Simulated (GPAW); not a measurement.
# Work function of Cl-GeGe-Cl chair monolayer at several levels

Aim: the work function of both faces of Cl-GeGe-Cl chair monolayer, and its spread over functionals and bases.

Program: GPAW 26.7.0. Level of theory: GPAW, PAW setups; layer in a repeated cell with vacuum, relaxation of atoms and in-plane cell, in the first sound run; inputs show where later runs differ. Results are calculated unless marked as measured.

## Step 1: Set-up

The cell holds 4 atoms: 2 Cl and 2 Ge. Cell: a = 3.960 Å, b = 3.960 Å, c = 21.240 Å, α = 90.0°, β = 90.0°, γ = 120.0°. Vacuum lies along c.

## Step 2: Relaxing the atoms

The atoms are relaxed first, since the surface dipole, and with it the work function, follows the positions of the outer layers.

File run.py:

```python
import json
import numpy as np
from ase import Atoms
from ase.filters import FrechetCellFilter
from ase.optimize import BFGS
from gpaw import GPAW, PW

slab = Atoms(
    ['Cl', 'Ge', 'Ge', 'Cl'],
    positions=[
        [1.98000, 1.14315, 8.00000],
        [1.98000, 1.14315, 10.22000],
        [-0.00000, 2.28631, 11.02000],
        [-0.00000, 2.28631, 13.24000]],
    cell=[[3.96, 0.0, 0.0], [-1.98, 3.42946, 0.0], [0.0, 0.0, 21.24]],
    pbc=[True, True, True])

slab.calc = GPAW(mode=PW(600), xc='PBE', kpts={'size': (9, 9, 1), 'gamma': True},
                 occupations={'name': 'fermi-dirac', 'width': 0.05}, nbands='200%',
                 convergence={'density': 1e-05}, maxiter=200,
                 symmetry={'tolerance': 1e-3}, txt='slab.txt')
result = {}
# The in-plane cell is free; stress needs a cell that repeats along all three vectors
path = []
opt = BFGS(FrechetCellFilter(slab, mask=[1, 1, 0, 0, 0, 1]), maxstep=0.2)
opt.attach(lambda: path.append((slab.get_potential_energy(), slab.positions.tolist(), slab.get_forces().tolist())))
result['relaxed'] = bool(opt.run(fmax=0.02, steps=45))
result['path'] = path
result['cell'] = slab.cell.tolist()
print('in-plane lattice', slab.cell.cellpar().round(4)[[0, 1, 5]])
energy = slab.get_potential_energy()
fermi = slab.calc.get_fermi_level()
v = slab.calc.get_electrostatic_potential().mean((0, 1)) - fermi
n = slab.calc.get_pseudo_density().mean((0, 1))
L = slab.cell[2, 2]
z = np.arange(len(v)) * L / len(v)
low, high = slab.positions[:, 2].min(), slab.positions[:, 2].max()
below, above = np.interp([low - 5.8, high + 5.8], z, v)
slopes = [np.interp(x, z, np.gradient(v, z)) for x in (low - 5.8, high + 5.8)]
eps = np.array([[slab.calc.get_eigenvalues(k, s) for k in range(len(slab.calc.get_ibz_k_points()))]
                for s in range(slab.calc.get_number_of_spins())]) - fermi
top, bottom = eps[eps < 0].max(), eps[eps > 0].min()
dipole = slab.get_dipole_moment()[2]
print(f'energy {energy:.4f} eV, Fermi level {fermi:.4f} eV, dipole {dipole:.5f} e A')
print(f'potential 5.8 A off the faces, from the Fermi level: lower {below:.4f} eV, upper {above:.4f} eV')
print(f'slope of the potential there: lower {slopes[0]:.5f}, upper {slopes[1]:.5f} eV/A')
print(f'nearest levels on the mesh: {top:.4f} and {bottom:.4f} eV')
print('magnetic moment', round(slab.get_magnetic_moment(), 3))
result.update(energy=energy, fermi=fermi, dipole=dipole, below=below, above=above, slopes=slopes, edges=[top, bottom],
              z=z.tolist(), v=v.tolist(), n=n.tolist(), positions=slab.positions.tolist(),
              forces=slab.get_forces(apply_constraint=False).tolist(), moments=slab.get_magnetic_moments().tolist())
json.dump(result, open('result.json', 'w'))
```

The run is started by

```
OMP_NUM_THREADS=1 OPENBLAS_NUM_THREADS=1 python run.py
```

The program printed:

```text
Step          Energy          fmax
BFGS:    0      -14.656524        0.771518
BFGS:    1      -14.685401        0.704442
BFGS:    2      -14.745946        0.712693
BFGS:    3      -14.770680        0.758231
BFGS:    4      -14.864936        0.379018
BFGS:    5      -14.875051        0.124004
BFGS:    6      -14.876113        0.022530
BFGS:    7      -14.876110        0.014623
in-plane lattice [  4.2269   4.2269 120.    ]
energy -14.8747 eV, Fermi level -3.3918 eV, dipole 0.00134 e A
potential 5.8 A off the faces, from the Fermi level: lower 6.2336 eV, upper 6.2336 eV
slope of the potential there: lower -0.00015, upper 0.00015 eV/A
nearest levels on the mesh: -0.0246 and 1.1830 eV
magnetic moment 0.0
```

It took 4 min on 1 thread of Intel Xeon Platinum 8488C (Sapphire Rapids), shared host; peak memory 0.41 GiB.

Numbers from this step:

```
dipole along the normal                    : 0.001339 e·Å
levels nearest the Fermi level on the mesh : -0.02460, 1.183 eV from the Fermi level
```

The electrostatic potential energy of an electron (without an applied field's), less the Fermi level, planar mean by z:

```csv
z (Å),"electrostatic potential energy of an electron (without an applied field's), less the Fermi level, planar mean (eV)"
0.0,6.23
0.5,6.23
1.0,6.23
1.5,6.23
2.0,6.23
2.5,6.23
3.0,6.23
3.5,6.23
4.0,6.23
4.5,6.23
5.0,6.23
5.5,6.23
6.0,6.21
6.5,6.13
7.0,5.62
7.5,2.66
8.0,-6.22
8.5,-0.705
9.0,3.14
9.5,0.590
10.0,-7.48
10.5,-12.9
11.0,-11.6
11.5,-2.52
12.0,2.53
12.5,2.22
13.0,-5.63
13.5,-1.29
14.0,4.78
14.5,5.99
15.0,6.19
15.5,6.23
16.0,6.23
16.5,6.23
17.0,6.23
17.5,6.23
18.0,6.23
18.5,6.23
19.0,6.23
19.5,6.23
20.0,6.23
20.5,6.23
21.0,6.23
```

The pseudo valence density, planar mean oscillates, so the rows of the table below give means over windows of 1 Å about each position, cut where the curve ends. Its maxima inside the range that stand out by 2 % of the span (Å: e/Å³): 7.8: 0.302, 8.3: 0.306, 9.9: 0.194, 10.6: 0.305, 11.3: 0.194, 12.9: 0.306, 13.5: 0.302. Its minima: 8.1: 0.290, 9.2: 0.106, 10.3: 0.131, 11.0: 0.131, 12.0: 0.106, 13.1: 0.290.

The pseudo valence density, planar mean by z; means over each step:

```csv
z (Å),"pseudo valence density, planar mean (e/Å³)"
4,2.0e-6
5,6.1e-5
6,0.00211
7,0.0664
8,0.283
9,0.157
10,0.170
11,0.198
12,0.136
13,0.281
14,0.122
15,0.00488
16,1.5e-4
17,4.5e-6
```

The relaxation lowered the energy of the cell by 0.218 eV (energies extrapolated to zero smearing; the optimiser's log prints free energies). The largest force left on a free atom is 0.015 eV/Å.

## Step 3: The slab's potential

With the geometry fixed, the planar mean of the potential gives the vacuum level on each side.

This step: GPAW, PAW setups; slab in vacuum (GPAW 26.7.0).

The cell differs from the one that the last finished run ended in (c 21.240 → 21.061 Å).

run.py, as its differences from that of step 2:

```diff
@@ -3,4 +3,2 @@
 from ase import Atoms
-from ase.filters import FrechetCellFilter
-from ase.optimize import BFGS
 from gpaw import GPAW, PW
@@ -10,22 +8,15 @@
     positions=[
-        [1.98000, 1.14315, 8.00000],
-        [1.98000, 1.14315, 10.22000],
-        [-0.00000, 2.28631, 11.02000],
-        [-0.00000, 2.28631, 13.24000]],
-    cell=[[3.96, 0.0, 0.0], [-1.98, 3.42946, 0.0], [0.0, 0.0, 21.24]],
-    pbc=[True, True, True])
+        [2.11346, 1.22020, 8.00000],
+        [2.11346, 1.22020, 10.19066],
+        [0.00000, 2.44041, 10.87006],
+        [0.00000, 2.44041, 13.06072]],
+    cell=[[4.22691, -0.0, 0.0], [-2.11346, 3.66061, 0.0], [0.0, 0.0, 21.0607]],
+    pbc=[True, True, False])
 
-slab.calc = GPAW(mode=PW(600), xc='PBE', kpts={'size': (9, 9, 1), 'gamma': True},
+slab.calc = GPAW(mode=PW(400), xc='PBE', kpts={'size': (9, 9, 1), 'gamma': True},
                  occupations={'name': 'fermi-dirac', 'width': 0.05}, nbands='200%',
                  convergence={'density': 1e-05}, maxiter=200,
+                 poissonsolver={'dipolelayer': 'xy'},
                  symmetry={'tolerance': 1e-3}, txt='slab.txt')
 result = {}
-# The in-plane cell is free; stress needs a cell that repeats along all three vectors
-path = []
-opt = BFGS(FrechetCellFilter(slab, mask=[1, 1, 0, 0, 0, 1]), maxstep=0.2)
-opt.attach(lambda: path.append((slab.get_potential_energy(), slab.positions.tolist(), slab.get_forces().tolist())))
-result['relaxed'] = bool(opt.run(fmax=0.02, steps=45))
-result['path'] = path
-result['cell'] = slab.cell.tolist()
-print('in-plane lattice', slab.cell.cellpar().round(4)[[0, 1, 5]])
 energy = slab.get_potential_energy()
```

The program printed:

```text
energy -14.8108 eV, Fermi level -3.3677 eV, dipole 0.00161 e A
potential 5.8 A off the faces, from the Fermi level: lower 6.2357 eV, upper 6.2324 eV
slope of the potential there: lower -0.00015, upper 0.00015 eV/A
nearest levels on the mesh: -0.0246 and 1.1833 eV
magnetic moment 0.0
```

Elapsed: 17 s, on 1 thread; peak memory 0.22 GiB.

Numbers from this step:

* dipole along the normal: 0.001612 e·Å
* levels nearest the Fermi level on the mesh: -0.02465, 1.183 eV from the Fermi level
* upper work function: 6.232 eV
* lower work function: 6.236 eV

The electrostatic potential energy of an electron (without an applied field's), less the Fermi level, planar mean by z:

```csv
z (Å),"electrostatic potential energy of an electron (without an applied field's), less the Fermi level, planar mean (eV)"
0.0,6.23
0.5,6.24
1.0,6.24
1.5,6.24
2.0,6.24
2.5,6.24
3.0,6.24
3.5,6.24
4.0,6.24
4.5,6.24
5.0,6.23
5.5,6.23
6.0,6.21
6.5,6.09
7.0,5.38
7.5,1.44
8.0,-6.72
8.5,0.659
9.0,3.04
9.5,-0.421
10.0,-9.25
10.5,-12.9
11.0,-10.3
11.5,-1.18
12.0,2.88
12.5,1.37
13.0,-6.71
13.5,0.417
14.0,5.17
14.5,6.05
15.0,6.20
15.5,6.23
16.0,6.23
16.5,6.23
17.0,6.23
17.5,6.23
18.0,6.23
18.5,6.23
19.0,6.23
19.5,6.23
20.0,6.23
20.5,6.23
```

The pseudo valence density, planar mean oscillates, so the rows of the table below give means over windows of 1 Å about each position, cut where the curve ends. Its maxima inside the range that stand out by 2 % of the span (Å: e/Å³): 7.7: 0.306, 8.2: 0.302, 9.9: 0.184, 10.5: 0.305, 11.2: 0.184, 12.9: 0.302, 13.3: 0.306. Its minima: 8.0: 0.290, 9.2: 0.105, 10.1: 0.126, 11.0: 0.126, 11.8: 0.105, 13.1: 0.290.

Table of pseudo valence density, planar mean by z; means over each step:

```csv
z (Å),"pseudo valence density, planar mean (e/Å³)"
4,2.7e-6
5,8.8e-5
6,0.00302
7,0.0850
8,0.285
9,0.148
10,0.181
11,0.187
12,0.142
13,0.286
14,0.0995
15,0.00380
16,1.1e-4
17,3.4e-6
```

The potential is flat to 1.5e-4 eV/Å where it is read, so the vacuum is wide enough.

## Step 4: Self-consistent run: xc = "LDA"

The same geometry under LDA, to see how far the functional moves the levels against the vacuum.

run.py, as its differences from that of step 3:

```diff
@@ -15,3 +15,3 @@
 
-slab.calc = GPAW(mode=PW(400), xc='PBE', kpts={'size': (9, 9, 1), 'gamma': True},
+slab.calc = GPAW(mode=PW(400), xc='LDA', kpts={'size': (9, 9, 1), 'gamma': True},
                  occupations={'name': 'fermi-dirac', 'width': 0.05}, nbands='200%',
```

The program printed:

```text
energy -16.5741 eV, Fermi level -3.5593 eV, dipole 0.00163 e A
potential 5.8 A off the faces, from the Fermi level: lower 6.4006 eV, upper 6.3973 eV
slope of the potential there: lower -0.00015, upper 0.00015 eV/A
nearest levels on the mesh: -0.0182 and 1.0857 eV
magnetic moment 0.0
```

It took 17 s on 1 thread; peak memory 0.21 GiB.

This step gave:

* dipole along the normal: 0.001629 e·Å
* levels nearest the Fermi level on the mesh: -0.01818, 1.086 eV from the Fermi level
* upper work function: 6.397 eV
* lower work function: 6.401 eV

The electrostatic potential energy of an electron (without an applied field's), less the Fermi level, planar mean by z:

```csv
z (Å),"electrostatic potential energy of an electron (without an applied field's), less the Fermi level, planar mean (eV)"
0,6.40
1,6.40
2,6.40
3,6.40
4,6.40
5,6.40
6,6.38
7,5.54
8,-6.55
9,3.33
10,-8.94
11,-9.98
12,3.17
13,-6.53
14,5.32
15,6.37
16,6.40
17,6.40
18,6.40
19,6.40
20,6.40
```

The pseudo valence density, planar mean oscillates, so the rows of the table below give means over windows of 1 Å about each position, cut where the curve ends. Its maxima inside the range that stand out by 2 % of the span (Å: e/Å³): 7.7: 0.305, 8.2: 0.302, 9.7: 0.185, 10.5: 0.306, 11.4: 0.185, 12.9: 0.302, 13.3: 0.305. Its minima: 8.0: 0.289, 9.2: 0.107, 10.1: 0.125, 11.0: 0.125, 11.8: 0.107, 13.1: 0.289.

Pseudo valence density, planar mean against z; means over each step:

```csv
z (Å),"pseudo valence density, planar mean (e/Å³)"
4,2.5e-6
5,8.5e-5
6,0.00305
7,0.0849
8,0.285
9,0.149
10,0.182
11,0.187
12,0.143
13,0.285
14,0.0993
15,0.00384
16,1.0e-4
17,3.2e-6
```

Force by atom:

```csv
atom,x (eV/Å),y (eV/Å),z (eV/Å),size
Cl1,0.000,0.000,0.502,0.502
Ge2,0.000,0.000,-0.120,0.120
Ge3,0.000,0.000,0.120,0.120
Cl4,0.000,0.000,-0.502,0.502
```

The upper face's work function is 6.397 eV, against 6.232 eV in the first plane-wave PBE run at this geometry.

## Step 5: OptPBE vdW: xc = "optPBE-vdW"

The same geometry under optPBE-vdW, to see how far the functional moves the levels against the vacuum (the van der Waals functionals take revPBE setups).

run.py, as its differences from that of step 4:

```diff
@@ -15,3 +15,3 @@
 
-slab.calc = GPAW(mode=PW(400), xc='LDA', kpts={'size': (9, 9, 1), 'gamma': True},
+slab.calc = GPAW(mode=PW(400), xc='optPBE-vdW', kpts={'size': (9, 9, 1), 'gamma': True},
                  occupations={'name': 'fermi-dirac', 'width': 0.05}, nbands='200%',
```

The program printed:

```text
energy -48.7043 eV, Fermi level -3.5269 eV, dipole 0.00161 e A
potential 5.8 A off the faces, from the Fermi level: lower 6.4397 eV, upper 6.4364 eV
slope of the potential there: lower -0.00015, upper 0.00015 eV/A
nearest levels on the mesh: -0.0215 and 1.1689 eV
magnetic moment 0.0
```

Wall time 30 s (1 thread); peak memory 0.42 GiB.

This step gave:

* dipole along the normal: 0.001608 e·Å
* levels nearest the Fermi level on the mesh: -0.02151, 1.169 eV from the Fermi level
* upper work function: 6.436 eV
* lower work function: 6.440 eV

The upper face's work function is 6.436 eV, against 6.232 eV in the first plane-wave PBE run at this geometry.

## Step 6: Self-consistent run: xc = "RPBE"

The same geometry under RPBE, to see how far the functional moves the levels against the vacuum.

run.py, as its differences from that of step 5:

```diff
@@ -15,3 +15,3 @@
 
-slab.calc = GPAW(mode=PW(400), xc='optPBE-vdW', kpts={'size': (9, 9, 1), 'gamma': True},
+slab.calc = GPAW(mode=PW(400), xc='RPBE', kpts={'size': (9, 9, 1), 'gamma': True},
                  occupations={'name': 'fermi-dirac', 'width': 0.05}, nbands='200%',
```

The program printed:

```text
energy -13.9340 eV, Fermi level -3.2930 eV, dipole 0.00161 e A
potential 5.8 A off the faces, from the Fermi level: lower 6.1772 eV, upper 6.1739 eV
slope of the potential there: lower -0.00015, upper 0.00015 eV/A
nearest levels on the mesh: -0.0412 and 1.2219 eV
magnetic moment 0.0
```

It took 18 s on 1 thread; peak memory 0.22 GiB.

Numbers from this step:

| Quantity | Value |
| --- | --- |
| dipole along the normal | 0.001606 e·Å |
| levels nearest the Fermi level on the mesh | -0.04121, 1.222 eV from the Fermi level |
| upper work function | 6.174 eV |
| lower work function | 6.177 eV |

The upper face's work function is 6.174 eV, against 6.232 eV in the first plane-wave PBE run at this geometry.

## Step 7: Self-consistent run: xc = "vdW-DF2"

The same geometry under vdW-DF2, to see how far the functional moves the levels against the vacuum (the van der Waals functionals take revPBE setups).

run.py, as its differences from that of step 6:

```diff
@@ -15,3 +15,3 @@
 
-slab.calc = GPAW(mode=PW(400), xc='RPBE', kpts={'size': (9, 9, 1), 'gamma': True},
+slab.calc = GPAW(mode=PW(400), xc='vdW-DF2', kpts={'size': (9, 9, 1), 'gamma': True},
                  occupations={'name': 'fermi-dirac', 'width': 0.05}, nbands='200%',
```

The program printed:

```text
energy -198.0056 eV, Fermi level -3.6542 eV, dipole 0.00161 e A
potential 5.8 A off the faces, from the Fermi level: lower 6.6130 eV, upper 6.6097 eV
slope of the potential there: lower -0.00016, upper 0.00016 eV/A
nearest levels on the mesh: -0.0177 and 1.0842 eV
magnetic moment 0.0
```

The job ended after 31 s (1 thread; peak memory 0.42 GiB).

This step gave:

```yaml
dipole_along_the_normal: 0.001608 e·Å
levels_nearest_the_fermi_level_on_the_mesh: -0.01769, 1.084 eV from the Fermi level
upper_work_function: 6.610 eV
lower_work_function: 6.613 eV
```

Electrostatic potential energy of an electron (without an applied field's), less the Fermi level, planar mean against z:

```csv
z (Å),"electrostatic potential energy of an electron (without an applied field's), less the Fermi level, planar mean (eV)"
0.0,6.61
0.5,6.61
1.0,6.61
1.5,6.61
2.0,6.61
2.5,6.61
3.0,6.61
3.5,6.61
4.0,6.61
4.5,6.61
5.0,6.61
5.5,6.61
6.0,6.58
6.5,6.45
7.0,5.70
7.5,1.72
8.0,-6.48
8.5,0.801
9.0,3.05
9.5,-0.463
10.0,-9.26
10.5,-12.9
11.0,-10.3
11.5,-1.22
12.0,2.88
12.5,1.50
13.0,-6.48
13.5,0.698
14.0,5.48
14.5,6.41
15.0,6.57
15.5,6.60
16.0,6.61
16.5,6.61
17.0,6.61
17.5,6.61
18.0,6.61
18.5,6.61
19.0,6.61
19.5,6.61
20.0,6.61
20.5,6.61
```

The upper face's work function is 6.610 eV, against 6.232 eV in the first plane-wave PBE run at this geometry.

## Step 8: Self-consistent run: xc = "revPBE"

The same geometry under revPBE, to see how far the functional moves the levels against the vacuum.

run.py, as its differences from that of step 7:

```diff
@@ -15,3 +15,3 @@
 
-slab.calc = GPAW(mode=PW(400), xc='vdW-DF2', kpts={'size': (9, 9, 1), 'gamma': True},
+slab.calc = GPAW(mode=PW(400), xc='revPBE', kpts={'size': (9, 9, 1), 'gamma': True},
                  occupations={'name': 'fermi-dirac', 'width': 0.05}, nbands='200%',
```

The program printed:

```text
energy -14.0036 eV, Fermi level -3.2930 eV, dipole 0.00161 e A
potential 5.8 A off the faces, from the Fermi level: lower 6.1646 eV, upper 6.1613 eV
slope of the potential there: lower -0.00015, upper 0.00015 eV/A
nearest levels on the mesh: -0.0359 and 1.2139 eV
magnetic moment 0.0
```

Elapsed: 17 s, on 1 thread; peak memory 0.22 GiB.

This step gave:

| Quantity | Value |
| --- | --- |
| levels nearest the Fermi level on the mesh | -0.03589, 1.214 eV from the Fermi level |
| upper work function | 6.161 eV |
| lower work function | 6.165 eV |

Table of electrostatic potential energy of an electron (without an applied field's), less the Fermi level, planar mean by z:

```csv
z (Å),"electrostatic potential energy of an electron (without an applied field's), less the Fermi level, planar mean (eV)"
0,6.16
1,6.16
2,6.16
3,6.16
4,6.16
5,6.16
6,6.14
7,5.32
8,-6.79
9,2.95
10,-9.34
11,-10.4
12,2.78
13,-6.78
14,5.10
15,6.13
16,6.16
17,6.16
18,6.16
19,6.16
20,6.16
```

The upper face's work function is 6.161 eV, against 6.232 eV in the first plane-wave PBE run at this geometry.

(Part 1 of 2 ends here.)

[Logs are printed without paths, hosts, clocks, repeated set-up lines and the standing remarks that a program may print on its own settings, such as how far it seeks lower states.]

[Hosts, paths, dates, database ids (printed as entryN), source tags and the programs' standing remarks are cut or masked in the printed files.]
